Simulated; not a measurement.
# Twisted Janus MoSSe bilayer, 21.79° (42 atoms): taking the cell apart: runs compared

Aim: the interaction energy between the two parts of twisted Janus MoSSe bilayer, 21.79° (42 atoms) and its distance dependence.

Computed with an electronic-structure code: Kohn-Sham DFT, RPBE+D4, PAW (set soft_2), plane waves.

### Step 1. The cell as built

The cell holds 42 atoms: 14 Mo, 14 S and 14 Se. Cell: a = 8.519 Å, b = 8.519 Å, c = 21.660 Å, α = 90.0°, β = 90.0°, γ = 120.0°. It derives from MoSeS (Janus MoSSe). Janus MoSSe (a = 3.22 Å) under Janus MoSSe (a = 3.22 Å), bilayer, commensurate cell of 7 unit cells a layer, twist 21.79 deg; facing planes 3.2 Å apart; 12 Å of vacuum; layers as built, displaced by a Gaussian of 0.01 Å. Regions: layer 1, 21 atoms (7 Mo, 7 S and 7 Se); layer 2, 21 atoms (7 Mo, 7 S and 7 Se). Vacuum lies along c.

### Step 2. The reference run

The reference is a single point at the end of the relaxation.

The parts (lower: layer 1 and upper: layer 2) keep their atoms where they stand in it, and shifted cells move the upper part rigidly.

Its input, with most atom lines left out:

```yaml
crystal:
  lattice:
    - [8.5193, 0.0, 0.0]
    - [-4.25965, 7.37793, 0.0]
    - [0.0, 0.0, 21.66]
  atoms:
    - { symbol: Mo, position: [0.18943, 0.23766, 0.35811] }
    - { symbol: S, position: [0.23934, 0.04768, 0.42746] }
    - { symbol: Se, position: [0.23818, 0.04728, 0.27946] }
    - { symbol: Mo, position: [0.33315, 0.66733, 0.35825] }
    - { symbol: S, position: [0.37866, 0.47632, 0.4284] }
    - { symbol: Se, position: [0.38014, 0.47612, 0.27947] }
    - { symbol: Mo, position: [0.47771, 0.09595, 0.35812] }
    [... atom lines 8 to 42 left out ...]
kpoints:
  mp_grid: { grid: [3, 3, 1] }
hamiltonian:
  xc: rpbe
  dispersion: d4
scf:
  occupations: { method: gaussian, width: 0.025 }
output:
  forces: true
  populations: true
  dos:
    method: { smearing: { sigma: 0.08 } }
    de: 0.1
    projected:
      site_lists:
        Mo: [Mo]
        S: [S]
        Se: [Se]
        layer_1: [0, 1, 2, 3, 4, 5, 6, 7, 8, 9, 10, 11, 12, 13, 14, 15, 16, 17, 18, 19, 20]
        layer_2: [21, 22, 23, 24, 25, 26, 27, 28, 29, 30, 31, 32, 33, 34, 35, 36, 37, 38, 39, 40, 41]
  eigenvalues: true
  write_density: true
  write_potential: true
  volumetric_format: npy
  elf: true
```

* free energy per atom: -3782.7828 eV/atom
* r.m.s. force component: 0.00741 eV/Å

Filled and empty levels are parted by 0.925 eV (on the run's k-points); a semilocal functional tends to put such gaps too low.

### Step 3. The runs

Each row is one run, on 4 threads of Arm Neoverse V1, shared host. The free energy is the program's total, comparable only between runs with the same functional, potentials and atoms, or as a whole against its parts.

```csv
run,atoms,outcome,"ionic steps, all passes",free energy (eV),time,host memory (GiB)
Single point at the start,42,converged,-,-158876.742,2 min,6.6
Relaxation,42,converged,4,-158876.877,5.1 min,6.8
Single point at the relaxed geometry,42,converged,-,-158876.877,2.9 min,7.2
The lower part alone,21,converged,-,-79437.535,54 s,4.0
The upper part alone,21,converged,-,-79437.536,61 s,4.0
Upper part moved by +0.3 Å,42,converged,-,-158876.761,1.8 min,6.8
Upper part moved by -0.3 Å,42,converged,-,-158876.556,1.9 min,6.9
Upper part moved by +0.8 Å,42,converged,-,-158876.340,2.1 min,6.8
Upper part moved by +1.6 Å,42,converged,-,-158875.816,1.7 min,6.8
Upper part moved by +3 Å,42,converged,-,-158875.405,1.8 min,6.8
"Whole cell, r2SCAN+rVV10",42,converged,-,-158909.135,5 min,11
"Lower part, r2SCAN+rVV10",21,converged,-,-79454.090,2.9 min,7.1
"Upper part, r2SCAN+rVV10",21,converged,-,-79454.092,2.9 min,7.1
```

In some runs the program notes that the exchange-correlation potential is rough where the density is thin. Further notices: relaxed geometry near dispersion switch.

### Step 4. Interaction energy

Whole cell less its two parts, each frozen at the geometry of the whole and solved in the same cell with the same functional, so that energy zeros cancel. The upper part is 'layer 2' and the lower part 'layer 1'. The nearest atoms of the two parts stand 3.16 Å apart. The face is 62.85 Å².

```csv
functional,interaction energy (eV),"of it, the added dispersion term (eV)",per area (meV/Å²),per area (J/m²),per atom of the upper part (meV)
RPBE+D4,-1.806,-3.134,-28.7,-0.46,-86.0
r2SCAN+rVV10,-0.953,-,-15.2,-0.24,-45.4
```

### Step 5. Energy against separation

The upper part is moved rigidly along the normal from its place in the reference.

```csv
shift (Å),energy change (eV),per area (meV/Å²),share of the binding lost (%),gap (eV)
-0.3,0.321,5.11,-,0.688
+0.0,0.000,0.00,-,0.925
+0.3,0.116,1.85,6,1.06
+0.8,0.537,8.54,30,1.15
+1.6,1.061,16.89,59,1.24
+3.0,1.472,23.42,82,1.43
```

### Step 6. Levels of whole and parts

```csv
cell,gap (eV),"vacuum level at the upper face, over the highest filled level, or over E_F where no gap is given (eV)",moment (μB)
whole,0.925,-,no spin
lower part,1.65,-,no spin
upper part,1.65,-,no spin
```

A dash marks a cell without a clear gap, or without a flat potential in the vacuum.

### Step 7. Outcome

The parts bind with 28.7 meV/Å² (1.81 eV for the cell) at the level RPBE+D4, the size of van der Waals binding between sheets. The added dispersion term contributes -3.134 eV, the functional itself 1.328 eV. At this one geometry the functionals range from -28.7 (RPBE+D4) to -15.2 meV/Å² (r2SCAN+rVV10). The curvature over ±0.3 Å is 1.2×10²⁰ N/m³, and the energy rises faster on the near side. At +3.0 Å, 82 % of the binding is lost; the shift also narrows the vacuum to the periodic image. On the run's k-points the gap of the whole, 0.925 eV, lies 0.73 eV under the smaller of the parts'.

Caveats: The functionals run at their own default cutoffs. The parts are frozen, so the energy of their deformation isn't counted. No correction is made for dipoles across the vacuum, and the parts also feel their periodic images through it. The relaxed geometry lies near a switch of the dispersion model's C6 values, so it may be an artefact of their interpolation. The slab bears a dipole and has periodic images along its normal, so a spurious field crosses the vacuum.

The DFT runs together took 32 min of wall time.

[Logs are printed without paths, hosts, clocks, repeated set-up lines and the standing remarks that a program may print on its own settings, such as how far it seeks lower states.]

[Hosts, paths, dates, database ids (printed as entryN), source tags and the programs' standing remarks are cut or masked in the printed files.]
